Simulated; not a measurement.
# ZrPbO3 (model cell, started as cubic perovskite with Zr in the octahedra): from the cell to its phonons, part 2 of 3

How does ZrPbO3 (model cell, started as cubic perovskite with Zr in the octahedra) vibrate, and is this structure a minimum?

DFT PBEsol, scalar-relativistic, plane waves, PAW; PAW set soft_1.

So far. Step 3 (Relaxing to small forces for the phonons, k-mesh 8×8×8): The forces vanish by symmetry and the pressure is 0.003 GPa, within the tolerances set. The cell now holds 14.20 Å³/atom. The relaxed cell has a = 4.141 Å (conventional setting).

**4. A first phonon run**

The phonons are first tried on the mesh that the gap suggested.

input.yaml reads:

```yaml
crystal:
  lattice:
    - [4.1411122054, 0.0, 0.0]
    - [0.0, 4.1411122054, 0.0]
    - [0.0, 0.0, 4.1411122054]
  atoms:
    - { symbol: Pb, position: [0.0, 0.0, 0.0] }
    - { symbol: Zr, position: [0.5, 0.5, 0.5] }
    - { symbol: O, position: [0.5, 0.5, 0.0] }
    - { symbol: O, position: [0.5, 0.0, 0.5] }
    - { symbol: O, position: [0.0, 0.5, 0.5] }
kpoints:
  mp_grid: { grid: [8, 8, 8] }
hamiltonian:
  xc: pbesol
  pseudopotentials: { kind: paw, paw: { folder: soft_1 }, xc_functional: pbe }
scf:
  occupations: { method: fixed }
output:
  eigenvalues: true
phonons:
  method: dfpt
  dielectric: true
  rigid_motions: translations
```

Run with:

```console
> dft run input.yaml --threads 8 --pin off --max-ram 16384MiB --backend cpu --events-out ev --progress --plain --runs-dir out
```

Numbers of over 12 decimals in the logs are rounded to 6 here.

What it wrote:

```text
[...]
Crystal: 5 atoms, lattice volume = 71.015 Å³
Basis set: ecut = 420 eV, 1357 PW (Γ), exchange–correlation on 60×60×60 points (8 copies of the dense FFT grid, shifted against one another)
Bands: 27, of which v1, the nominal top of the filled ones, is band 22 counted from 1 (21 counted from 0)
Symmetry: 48 space group operations
k-points: 170 of 512 (irreducible under 2 space group operations, time reversal used)
[...]
optical modes at Γ + LO–TO along q̂ = [1.0000, 0.0000, 0.0000]:
      ω (cm⁻¹)  modes    IR ((D/Å)²/amu)
[...]
optical modes at Γ + LO–TO along q̂ = [0.0000, 1.0000, 0.0000]:
      ω (cm⁻¹)  modes    IR ((D/Å)²/amu)
[...]
optical modes at Γ + LO–TO along q̂ = [0.0000, 0.0000, 1.0000]:
      ω (cm⁻¹)  modes    IR ((D/Å)²/amu)
[...]
153.91      2            24.3147
        322.60      1            12.6454
        548.92      2            50.4948
        683.90      1            49.5403
[key lines of the parts left out:]
SCF converged after 10 iterations
Free energy (F): -17573.071607 eV
Fermi energy:    9.665069 eV
```

The job ended after 34 s (8 threads of Arm Neoverse V2, shared host; peak memory 1.5 GiB).

Numbers from this step:

- sum-rule residual before enforcement: 9.18e-5 eV/Å²
- miss of the charge sum rule: 0.003961 e
- estimated error of the dielectric tensor: 0.02159
- estimated error of the Born charges: 0.02564 e
- point group: m-3m
- highest optical mode at the zone centre (no LO-TO term): 548.9 cm⁻¹
- lowest optical zone-centre mode: -134.3 cm⁻¹
- mean high-frequency dielectric constant: 6.951
- largest Born charge (third of the trace): 5.928 e
- top of the zone-centre spectrum with the field: 683.9 cm⁻¹

The highest optical mode at Γ without the field comes at 548.9 cm⁻¹, but the log warns of the mesh: “the force constants stand on the 8×8×8 k-mesh, whose period is 13.84 times the interband length at k = (0.0000, 0.0000, -0.5000), direct gap 2.363 eV, under 14: take them and everything formed from them as unconverged”.

**5. Tight relaxation, k-mesh 12×12×12**

The k mesh is raised to 12×12×12 since a zone-centre run on the first mesh warned that it was too coarse for the force constants, and the cell is relaxed again on it.

input.yaml, the sections that differ from step 4:

```yaml
kpoints:
  mp_grid: { grid: [12, 12, 12] }
output:
  forces: true
  stress: true
  eigenvalues: true
relax:
  adjacent_minimum: "off"
  f_tol: 0.001
  max_steps: 60
  cell: { stress_tol: 0.01 }
# crystal, hamiltonian, scf: as in step 4
# phonons: removed
```

What it wrote:

```text
[...]
Crystal: 5 atoms, lattice volume = 71.015 Å³
Basis set: ecut = 420 eV, 1357 PW (Γ), exchange–correlation on 60×60×60 points (8 copies of the dense FFT grid, shifted against one another)
Bands: 27, of which v1, the nominal top of the filled ones, is band 22 counted from 1 (21 counted from 0)
Symmetry: 48 space group operations
[...]
k-points: 84 of 1728
[...]
--- Relaxed structure (1 steps of the walk, 1 accepted, 1 SCFs on fresh bases) ---
[...]
cell:  # Å, volume = 71.0151 Å³
    - [4.1411122054, 0.0, 0.0]
    - [0.0, 4.1411122054, 0.0]
    - [0.0, 0.0, 4.1411122054]
  atoms:
    - { symbol: Pb, position: [0.0, 0.0, 0.0] }
    - { symbol: Zr, position: [0.5, 0.5, 0.5] }
    - { symbol: O, position: [0.5, 0.5, 0.0] }
    - { symbol: O, position: [0.5, 0.0, 0.5] }
    - { symbol: O, position: [0.0, 0.5, 0.5] }
[key lines of the parts left out:]
SCF converged after 7 iterations
Free energy (F): -17573.071731 eV
Fermi energy:    9.665048 eV
P = ⅓ Tr σ = 0.0029 GPa (0.029 kbar)
```

Elapsed: 2.9 s, on 8 threads; peak memory 0.52 GiB; 20 s of CPU time.

Little changed from the start: no atom moved by 0.005 Å and no cell edge by 0.1 %.

This step gave:

| Quantity | Value |
| --- | --- |
| pressure | 0.002925 GPa |

The forces vanish by symmetry and the pressure is 0.003 GPa, within the tolerances set. The cell now holds 14.20 Å³/atom.

**6. Modes at Γ**

The zone centre comes first: it holds the modes that light can see, as far as symmetry allows. The response to a homogeneous field gives the Born charges and the dielectric tensor.

Changes to input.yaml since step 5:

```diff
@@ -19,9 +19,6 @@
 output:
-  forces: true
-  stress: true
   eigenvalues: true
-relax:
-  adjacent_minimum: "off"
-  f_tol: 0.001
-  max_steps: 60
-  cell: { stress_tol: 0.01 }
+phonons:
+  method: dfpt
+  dielectric: true
+  rigid_motions: translations
```

What it wrote:

```text
[...]
Crystal: 5 atoms, lattice volume = 71.015 Å³
Basis set: ecut = 420 eV, 1357 PW (Γ), exchange–correlation on 60×60×60 points (8 copies of the dense FFT grid, shifted against one another)
Bands: 27, of which v1, the nominal top of the filled ones, is band 22 counted from 1 (21 counted from 0)
Symmetry: 48 space group operations
k-points: 518 of 1728 (irreducible under 2 space group operations, time reversal used)
[...]
SCF iter   1: F=—  HF=-17574.414876 eV  |F-HF|=—  |Δ(HF+E_count)|=         —  Δρ=5.49e-2  dr2=3.89e0  ethr=3.10e-3  ⟨swp⟩=4.6  Hψ=54731  notcnv=0  defer=1277
[...]
SCF iter  10: F=-17573.071731 eV  HF=-17573.071731 eV  |F-HF|=7.28e-12  |Δ(HF+E_count)|=  4.73e-10  Δρ=1.44e-7  dr2=1.14e-11  ethr=1.00e-12  ⟨swp⟩=12.5  Hψ=87706  notcnv=0
SCF 1 converged in 10 iterations: F = -17573.071731 eV  dr2 = 1.14e-11
[...]
Bands: 23, of which v1, the nominal top of the filled ones, is band 22 counted from 1 (21 counted from 0)
k-points: 56 of 1728
[...]
Eigensolver: Dense (56 Hₖ)
SCF iter   1: F=—  HF=-17573.063859 eV  |F-HF|=—  |Δ(HF+E_count)|=         —  Δρ=3.19e-4  dr2=1.32e-5  ethr=1.00e-1
[...]
SCF iter   4: F=-17573.063861 eV  HF=-17573.063861 eV  |F-HF|=1.75e-10  |Δ(HF+E_count)|=   2.25e-7  Δρ=2.37e-6  dr2=2.70e-9  ethr=1.21e-9
SCF 1 converged in 4 iterations: F = -17573.063861 eV  dr2 = 2.70e-9
[...]
SCF converged after 10 iterations
Free energy (F): -17573.071731 eV
[...]
Internal energy: -17573.071731 eV  (E = F + TS)
E sigma→0 (E₀):  -17573.071731 eV
Fermi energy:    9.665048 eV
[...]
--- Band table (eV; the first three rows and the last of 518) ---
  k-point 0: bands = [... 18 lower, 8.6315, 9.2831, 9.2831, 9.2831, 13.3660, 13.3660, 13.3660, 16.1539, ... 1 higher]
  k-point 1: bands = [... 18 lower, 8.6141, 9.0764, 9.2672, 9.2672, 13.3690, 13.5115, 13.5115, 15.7179, ... 1 higher]
  k-point 2: bands = [... 18 lower, 8.5667, 8.6743, 9.2416, 9.2416, 13.3772, 13.8871, 13.8871, 14.8380, ... 1 higher]
  k-point 517: bands = [... 18 lower, 6.1212, 9.6395, 9.6395, 9.6395, 15.3551, 15.3551, 15.3551, 16.9524, ... 1 higher]
[...]
ASR residual: 1.166e-4 → 0.000e0 eV/Å²; symmetrization residual: 2.701e-6 eV/Å²
  ASR residual per site (eV/Å²): 2.28e-5 1.61e-5 1.17e-4 1.17e-4 1.17e-4
[...]
ε∞ (high-frequency dielectric tensor):
        6.951008     0.000000     0.000000
        0.000000     6.951008     0.000000
        0.000000     0.000000     6.951008
[...]
Born effective charges Z* (e; rows j = field, columns β = displacement):
    site 0:
         3.91389    0.00000    0.00000
         0.00000    3.91389    0.00000
        -0.00000    0.00000    3.91389
    site 1:
         5.92766   -0.00000    0.00000
        -0.00000    5.92766    0.00000
        -0.00000    0.00000    5.92766
    site 2:
        -2.47049    0.00000    0.00000
        -0.00000   -2.47049   -0.00000
        -0.00000    0.00000   -4.90057
    site 3:
        -2.47049    0.00000    0.00000
         0.00000   -4.90057    0.00000
         0.00000    0.00000   -2.47049
    site 4:
        -4.90057   -0.00000    0.00000
        -0.00000   -2.47049    0.00000
        -0.00000    0.00000   -2.47049
  Z* charge neutrality: 2.692e-3 e pre-enforcement
[...]
optical modes at Γ without the LO–TO term, one row a degenerate level:
      ω (cm⁻¹)  modes    IR ((D/Å)²/amu)
       -134.27      3            76.2346
         70.40      3             0.0000
        153.94      3            36.4909
        548.92      3            75.7496
  optical modes at Γ + LO–TO along q̂ = [1.0000, 0.0000, 0.0000]:
      ω (cm⁻¹)  modes    IR ((D/Å)²/amu)
       -134.27      2            50.8231
         70.40      3             0.0000
         81.48      1             0.6388
        153.94      2            24.3273
        322.60      1            12.6441
        548.92      2            50.4998
        683.91      1            49.5421
  optical modes at Γ + LO–TO along q̂ = [0.0000, 1.0000, 0.0000]:
      ω (cm⁻¹)  modes    IR ((D/Å)²/amu)
       -134.27      2            50.8231
         70.40      3             0.0000
         81.48      1             0.6388
        153.94      2            24.3273
        322.60      1            12.6441
        548.92      2            50.4998
        683.91      1            49.5421
  optical modes at Γ + LO–TO along q̂ = [0.0000, 0.0000, 1.0000]:
      ω (cm⁻¹)  modes    IR ((D/Å)²/amu)
       -134.27      2            50.8231
         70.40      3             0.0000
         81.48      1             0.6388
        153.94      2            24.3273
        322.60      1            12.6441
        548.92      2            50.4998
        683.91      1            49.5421
```

The job ended after 92 s (8 threads; peak memory 3.7 GiB).

In the SCF lines HF is the Harris–Foulkes energy and dr2 the Hartree energy of the density residual, in eV; the loop may stop once dr2 is under the threshold and the program's other checks hold. Hψ counts applications of the Hamiltonian.

Numbers from this step:

```yaml
sum_rule_residual_before_enforcement: 1.17e-4 eV/Å²
miss_of_the_charge_sum_rule: 0.002692 e
estimated_error_of_the_dielectric_tensor: 0.02072
estimated_error_of_the_born_charges: 0.02007 e
```

Without the LO-TO term. Patterns of degenerate modes are one choice out of their space. Modes at Γ, with each element's share of the kinetic energy (negative means imaginary):

| mode | frequency (cm⁻¹) | symmetry | Pb % | Zr % | O % |
| --- | --- | --- | --- | --- | --- |
| 1 | -134.3 | T1u | 25 | 3 | 71 |
| 2 | -134.3 | T1u | 25 | 3 | 71 |
| 3 | -134.3 | T1u | 25 | 3 | 71 |
| 4 | 0.0 | acoustic | 60 | 26 | 14 |
| 5 | 0.0 | acoustic | 60 | 26 | 14 |
| 6 | 0.0 | acoustic | 60 | 26 | 14 |
| 7 | 70.4 | T2u | 0 | 0 | 100 |
| 8 | 70.4 | T2u | 0 | 0 | 100 |
| 9 | 70.4 | T2u | 0 | 0 | 100 |
| 10 | 153.9 | T1u | 15 | 66 | 19 |
| 11 | 153.9 | T1u | 15 | 66 | 19 |
| 12 | 153.9 | T1u | 15 | 66 | 19 |
| 13 | 548.9 | T1u | 0 | 4 | 96 |
| 14 | 548.9 | T1u | 0 | 4 | 96 |
| 15 | 548.9 | T1u | 0 | 4 | 96 |

Displacements in mode 3 (-134.3 cm⁻¹), the largest set to 1:
```
Pb1 -0.04 -0.25 -0.05
Zr2  0.02  0.13  0.02
O3   0.18  1.00  0.09
O4   0.18  0.46  0.19
O5   0.08  1.00  0.19
```

Displacements in mode 7 (70.4 cm⁻¹), the largest set to 1:
```
Pb1  0.00  0.00  0.00
Zr2  0.00  0.00  0.00
O3   0.00  0.00  0.00
O4   0.00  0.00  1.00
O5   0.00  0.00 -1.00
```

Optical modes at the zone centre, without and with the macroscopic field of the longitudinal modes; each column is sorted by frequency, so a row need not hold one and the same mode. Modes with and without the field, by row:

| rank among optical modes | no field (cm⁻¹) | q along (1, 0, 0) (cm⁻¹) |
| --- | --- | --- |
| 1 | -134.3 | -134.3 |
| 2 | -134.3 | -134.3 |
| 3 | -134.3 | 70.4 |
| 4 | 70.4 | 70.4 |
| 5 | 70.4 | 70.4 |
| 6 | 70.4 | 81.5 |
| 7 | 153.9 | 153.9 |
| 8 | 153.9 | 153.9 |
| 9 | 153.9 | 322.6 |
| 10 | 548.9 | 548.9 |
| 11 | 548.9 | 548.9 |
| 12 | 548.9 | 683.9 |

Born charge (rows field, columns displacement) (e), principal values of the symmetric part by kind of site:

| atom | atoms with these values | low | middle | high | mean |
| --- | --- | --- | --- | --- | --- |
| Pb1 | 1 | 3.91 | 3.91 | 3.91 | 3.91 |
| Zr2 | 1 | 5.93 | 5.93 | 5.93 | 5.93 |
| O3 | 3 | -4.90 | -2.47 | -2.47 | -3.28 |

In full for O3:

```
-2.47  0.00  0.00
 0.00 -2.47  0.00
 0.00  0.00 -4.90
```

High-frequency dielectric tensor:

```
6.95 0.00 0.00
0.00 6.95 0.00
0.00 0.00 6.95
```

Transverse modes; imaginary modes are left out. Lines of the infrared spectrum (strongest = 100):

| position (cm⁻¹) | label | relative intensity |
| --- | --- | --- |
| 70 | T2u | 0.0 |
| 154 | T1u | 48 |
| 549 | T1u | 100 |

Before it was imposed, the acoustic sum rule was missed by 1.2e-4 eV/Å² and the charge sum rule by 0.0027 e. Small misses are needed for a sound result but don't prove that mesh and cutoff are converged. Against the first mesh the highest mode moved by +0.0 cm⁻¹. The lowest optical mode is imaginary, 134.3i cm⁻¹, so the energy falls along it.

(Part 2 of 3 ends here.)

[Logs are printed without paths, hosts, clocks, repeated set-up lines and the standing remarks that a program may print on its own settings, such as how far it seeks lower states.]

[Hosts, paths, dates, database ids (printed as entryN), source tags and the programs' standing remarks are cut or masked in the printed files.]
